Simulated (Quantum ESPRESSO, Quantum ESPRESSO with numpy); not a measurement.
Records of electronic-structure calculations.

```json
{"subject": "Carriers in CdPbS2 (invented, CuAu-ordered zincblende type)", "lattice_ang": [[4.3095, 0.0, 0.0], [0.0, 4.3095, 0.0], [0.0, 0.0, 6.3146]], "atoms": [["Cd", 0.0, 0.0, 0.0], ["Pb", 0.5, 0.5, 0.5], ["S", 0.0, 0.5, 0.2144], ["S", 0.5, 0.0, 0.7856]], "method": "DFT PBEsol, scalar-relativistic, plane waves, GBRV ultrasoft pseudopotentials", "program": "Quantum ESPRESSO 7.5 and Quantum ESPRESSO with numpy post-processing", "settings_of_one_run": "cutoff 40 Ry, 10×10×6 k-mesh, Marzari-Vanderbilt occupations, smearing width 0.02 Ry, SCF threshold 1.00e-11 Ry", "cost": "6 runs, 18 min in all on 4 MPI ranks of Arm Neoverse V1, shared host (the runs of this entry)", "notes": "The structure was built from a prototype and need not be the compound’s stable phase. Semilocal functionals usually give gaps that are too small, and light masses that are too light along with them. Spin–orbit coupling is left out, which can shift and split bands of the heavier elements. The structure was built on a prototype and is not known to exist; its stability against other structures was not tested.", "results": {"gap": "1.034 eV, indirect", "valence_band_maximum": "A", "conduction_band_minimum": "R", "electron_masses_m": "0.276, 0.291, 0.636", "electron_valleys": "2", "hole_masses_m": "0.537, 1.01, 1.01", "seebeck_coefficient_at_300_k_n_type_1e19_cm_minus3_x_y_z": "-246, -246, -246 µV/K", "seebeck_coefficient_at_300_k_p_type_1e19_cm_minus3_x_y_z": "282, 282, 282 µV/K"}}
```

[Launcher and loader lines and one remark on files are left out of these logs.]

[Logs are printed without paths, hosts, clocks, repeated set-up lines and the standing remarks that a program may print on its own settings, such as how far it seeks lower states.]

[Hosts, paths, dates, database ids (printed as entryN), source tags and the programs' standing remarks are cut or masked in the printed files.]
